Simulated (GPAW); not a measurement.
# Graphene, current along armchair, 1 cells wide; OH on top of one C, which is raised by 0.35 Å: transmission at several levels, part 2 of 2

How well does graphene, current along armchair, 1 cells wide; OH on top of one C, which is raised by 0.35 Å conduct at low bias, and how far do basis and functional move the answer?

GPAW 26.7.0; GPAW LCAO, PAW setups; Landauer transmission from Green's functions with principal layers (ASE), zero bias.

So far, transmission at the Fermi level (one spin): step 2 (double-zeta polarised basis, PBE, GPAW) 0.00157; step 3 (basis szp(dzp), PBE, GPAW) 0.00108; step 4 (basis sz(dzp), PBE, GPAW) 0.00102; step 5 (RPBE) 0.00149.

## Step 8: Broadening 0.05, k-points along the lead 4, temperature 1000

The broadening keeps the Green's functions finite; too large a value absorbs electrons where channels are open and leaks them where none are. The lead's own mesh along the current sets its density and potential; where the lead is aligned to the junction's end layer, a rigid shift drops out. Temperature enters only through the Fermi window.

This step: GPAW LCAO, PAW setups; Landauer transmission from Green's functions with principal layers (ASE), zero bias (GPAW 26.7.0).

Input file run.py:

```python
import json
import numpy as np
from ase import Atoms
from ase.transport.calculators import TransportCalculator
from gpaw import GPAW, FermiDirac
from gpaw.lcao.tools import get_lcao_hamiltonian
from scipy.linalg import eigh

# The junction with lead layers at both ends, along the third cell vector
device = Atoms(
    ['C', 'C', 'C', 'C', 'C', 'C', 'C', 'C', 'C', 'C', 'C', 'C', 'C', 'C', 'C', 'C', 'C', 'O', 'H', 'C', 'C', 'C', 'C', 'C', 'C', 'C', 'C', 'C', 'C', 'C', 'C', 'C', 'C', 'C'],
    positions=[
        [0.00000, 6.00000, 0.35514],
        [0.00000, 6.00000, 1.77528],
        [1.23000, 6.00000, 2.48556],
        [1.23000, 6.00000, 3.90570],
        [0.00000, 6.00000, 4.61599],
        [0.00000, 6.00000, 6.03613],
        [1.23000, 6.00000, 6.74641],
        [1.23000, 6.00000, 8.16655],
        [0.00000, 6.00000, 8.87683],
        [0.00000, 6.00000, 10.29697],
        [1.23000, 6.00000, 11.00725],
        [1.23000, 6.00000, 12.42739],
        [0.00000, 6.00000, 13.13768],
        [0.00000, 6.00000, 14.55782],
        [1.23000, 6.00000, 15.26810],
        [1.23000, 6.00000, 16.68824],
        [0.00000, 6.35000, 17.39852],
        [0.00000, 7.83000, 17.39852],
        [0.00000, 8.18000, 18.30852],
        [0.00000, 6.00000, 18.81866],
        [1.23000, 6.00000, 19.52894],
        [1.23000, 6.00000, 20.94908],
        [0.00000, 6.00000, 21.65937],
        [0.00000, 6.00000, 23.07951],
        [1.23000, 6.00000, 23.78979],
        [1.23000, 6.00000, 25.20993],
        [0.00000, 6.00000, 25.92021],
        [0.00000, 6.00000, 27.34035],
        [1.23000, 6.00000, 28.05063],
        [1.23000, 6.00000, 29.47077],
        [0.00000, 6.00000, 30.18106],
        [0.00000, 6.00000, 31.60120],
        [1.23000, 6.00000, 32.31148],
        [1.23000, 6.00000, 33.73162]],
    cell=[[2.46, 0.0, 0.0], [0.0, 12.0, 0.0], [0.0, 0.0, 34.08676]],
    pbc=True)

# One principal layer of the lead: the first 8 atoms of the device
lead = Atoms(
    ['C', 'C', 'C', 'C', 'C', 'C', 'C', 'C'],
    positions=[
        [0.00000, 6.00000, 0.35514],
        [0.00000, 6.00000, 1.77528],
        [1.23000, 6.00000, 2.48556],
        [1.23000, 6.00000, 3.90570],
        [0.00000, 6.00000, 4.61599],
        [0.00000, 6.00000, 6.03613],
        [1.23000, 6.00000, 6.74641],
        [1.23000, 6.00000, 8.16655]],
    cell=[[2.46, 0.0, 0.0], [0.0, 12.0, 0.0], [0.0, 0.0, 8.52169]],
    pbc=True)

settings = dict(mode='lcao', basis='dzp', xc='PBE', h=0.18,
                occupations=FermiDirac(0.1), maxiter=250,
                mixer=dict(beta=0.05, nmaxold=8, weight=100.0),
                convergence=dict(density=0.0001))
energies = np.arange(-0.5, 0.5 + 1e-9, 0.025)
eta = 0.05
n1, n2 = 45, 1
# k and -k transmit alike, so half of the mesh across the current serves
mesh = [(i, j) for i in range(n1) for j in range(n2) if (i, j) <= (-i % n1, -j % n2)]
weights = np.array([1 if (i, j) == (-i % n1, -j % n2) else 2 for i, j in mesh]) / (n1 * n2)

# [... helper functions left out ...]
fermi_lead = ground_state(lead, (17, 1, 4), 'lead.txt')
fermi_device = ground_state(device, (17, 1, 2), 'device.txt')
# [... loop over the mesh left out, but for ...]
        # Shift the lead onto the potential of the device's first layer
        shift = ((H[:, 0, 0] - H0[:, 0, 0]) / S0[0, 0]).real.mean()
# [...]
kT = 8.617333e-5 * 1000
bias = [0.1, 0.2]
# [... integrals and printing left out ...]
```

On the command line:

```sh
OMP_NUM_THREADS=1 OPENBLAS_NUM_THREADS=1 python run.py
```

Log:

```text
basis functions: device 434, principal layer 104
Fermi level: lead -1.2344 eV, device -1.2479 eV; lead shifted by 0.0303 eV
largest coupling past the next layer 5.15e-15 eV, largest misfit of the first layer 0.091 eV
  E-E_F (eV)   T (one spin)  [channel counts left out]
    -0.500    1.0060e-03
    -0.475    1.0217e-03
    -0.450    1.0325e-03
    -0.425    1.0365e-03
    -0.400    1.0312e-03
    -0.375    1.0127e-03
    -0.350    9.7404e-04
    -0.325    9.0505e-04
    -0.300    8.0474e-04
    -0.275    7.1558e-04
    -0.250    6.7646e-04
    -0.225    6.7168e-04
    -0.200    6.8125e-04
    -0.175    6.9655e-04
    -0.150    7.1442e-04
    -0.125    7.3372e-04
[...]
0.325    1.3675e-03
     0.350    1.5499e-03
     0.375    1.7703e-03
     0.400    1.9847e-03
     0.425    2.1748e-03
     0.450    2.3388e-03
     0.475    2.4801e-03
     0.500    2.6033e-03
conductance at 1000 K: 0.00087221 G0 a cell; thermopower -24.43 uV/K
current from the zero-bias T(E) at 0.1 V: 0.0067698 uA
current from the zero-bias T(E) at 0.2 V: 0.013612 uA
```

Run time: 12 min. Hardware: 1 thread of Arm Neoverse V1, shared host; peak memory 1.9 GiB.

The run finished with changed settings (eta = 0.05, lead_nz = 4 and temperature = 1000); it serves as a test.

Side by side:

```tsv
quantity	this run	sound run	difference
conductance (G₀)	8.722e-4	0.0015682	-7.0e-4
largest coupling past the next principal layer (eV)	5.146e-15	5.790e-15	-6.4e-16
largest misfit of the first principal layer (eV)	0.090742	0.090766	-2.4e-5
shift that aligns the lead (eV)	0.030298	0.029638	6.6e-4
transmission at the Fermi level (one spin)	8.486e-4	0.0015653	-7.2e-4
```

One result that differs is the transmission at the Fermi level (one spin), 8.5e-4 against 0.00157.

## Step 9: Potential alignment off, grid spacing 0.3

Without the shift, lead and junction are matched by their Fermi levels alone. The real-space grid carries density and potential; a coarse one breaks translation symmetry along the lead and scatters electrons that should pass.

run.py: that of step 8 with these lines changed.

```diff
@@ -64,3 +64,3 @@
 
-settings = dict(mode='lcao', basis='dzp', xc='PBE', h=0.18,
+settings = dict(mode='lcao', basis='dzp', xc='PBE', h=0.3,
                 occupations=FermiDirac(0.1), maxiter=250,
@@ -69,3 +69,3 @@
 energies = np.arange(-0.5, 0.5 + 1e-9, 0.025)
-eta = 0.05
+eta = 0.001
 n1, n2 = 45, 1
@@ -76,9 +76,9 @@
 # [... helper functions left out ...]
-fermi_lead = ground_state(lead, (17, 1, 4), 'lead.txt')
+fermi_lead = ground_state(lead, (17, 1, 8), 'lead.txt')
 fermi_device = ground_state(device, (17, 1, 2), 'device.txt')
 # [... loop over the mesh left out, but for ...]
-        # Shift the lead onto the potential of the device's first layer
-        shift = ((H[:, 0, 0] - H0[:, 0, 0]) / S0[0, 0]).real.mean()
+        # Lead and device are aligned by their Fermi levels alone
+        shift = 0.0
 # [...]
-kT = 8.617333e-5 * 1000
+kT = 8.617333e-5 * 300
 bias = [0.1, 0.2]
```

Log:

```text
basis functions: device 434, principal layer 104
Fermi level: lead -1.2377 eV, device -1.2462 eV; lead shifted by 0.0000 eV
largest coupling past the next layer 6.19e-15 eV, largest misfit of the first layer 0.129 eV
  E-E_F (eV)   T (one spin)  [channel counts left out]
    -0.500    1.9848e-03
    -0.475    2.0262e-03
    -0.450    2.0575e-03
    -0.425    2.0757e-03
    -0.400    2.0764e-03
    -0.375    2.0517e-03
    -0.350    1.9784e-03
    -0.325    1.5598e-03
    -0.300    1.0717e-03
    -0.275    1.1067e-03
    -0.250    1.1432e-03
    -0.225    1.1799e-03
    -0.200    1.2168e-03
    -0.175    1.2539e-03
    -0.150    1.2911e-03
    -0.125    1.3284e-03
[...]
0.325    2.7641e-03
     0.350    3.4142e-03
     0.375    3.8775e-03
     0.400    4.2269e-03
     0.425    4.5031e-03
     0.450    4.7298e-03
     0.475    4.9220e-03
     0.500    5.0894e-03
conductance at 300 K: 0.0015315 G0 a cell; thermopower -6.834 uV/K
current from the zero-bias T(E) at 0.1 V: 0.011834 uA
current from the zero-bias T(E) at 0.2 V: 0.023585 uA
```

Run time: 7.2 min. Hardware: 1 thread; peak memory 1.6 GiB.

The run finished with changed settings (align = false and h = 0.3); it serves as a test.

Side by side:

```tsv
quantity	this run	sound run	difference
conductance (G₀)	0.0015315	0.0015682	-3.7e-5
largest coupling past the next principal layer (eV)	6.185e-15	5.790e-15	4.0e-16
largest misfit of the first principal layer (eV)	0.12928	0.090766	0.0385
shift that aligns the lead (eV)	0	0.029638	-0.0296
transmission at the Fermi level (one spin)	0.0015947	0.0015653	2.9e-5
```

One result that differs is the largest misfit of the first principal layer, 0.129 eV against 0.0908 eV.

## Step 10: Results

```yaml
conductance: 0.00157 G₀
transmission_at_the_fermi_level_mean_of_the_spins: 0.00157
```

**Reading.** In the dzp basis the junction conducts 0.00157 G₀ at 300 K, with T = 0.00157 a spin at the Fermi level; no smaller basis tried comes within 10 % of that conductance. The junction is in the tunnelling regime at the Fermi level. Measured against the first run (dzp), the nearest curve is that of dzp-RPBE (r.m.s. 1.2e-4) and the farthest that of sz (7.2e-4). Over the compared runs wall time goes from 112 s (sz) to 717 s (dzp-RPBE), on a shared host. The geometry was built from estimated bond lengths and not relaxed, so the numbers describe this model structure. The run had no spin polarisation, so a magnetic state, which chains and small molecules with open shells often have, wasn't tested. The lead has few or no channels at the Fermi level, so conductance and thermopower hang on where the repeated cell puts that level and are no property of an undoped device. The currents use the zero-bias T(E) throughout, which holds only while the bias is small against the distance to the nearest feature.

[Logs are printed without paths, hosts, clocks, repeated set-up lines and the standing remarks that a program may print on its own settings, such as how far it seeks lower states.]

[Hosts, paths, dates, database ids (printed as entryN), source tags and the programs' standing remarks are cut or masked in the printed files.]
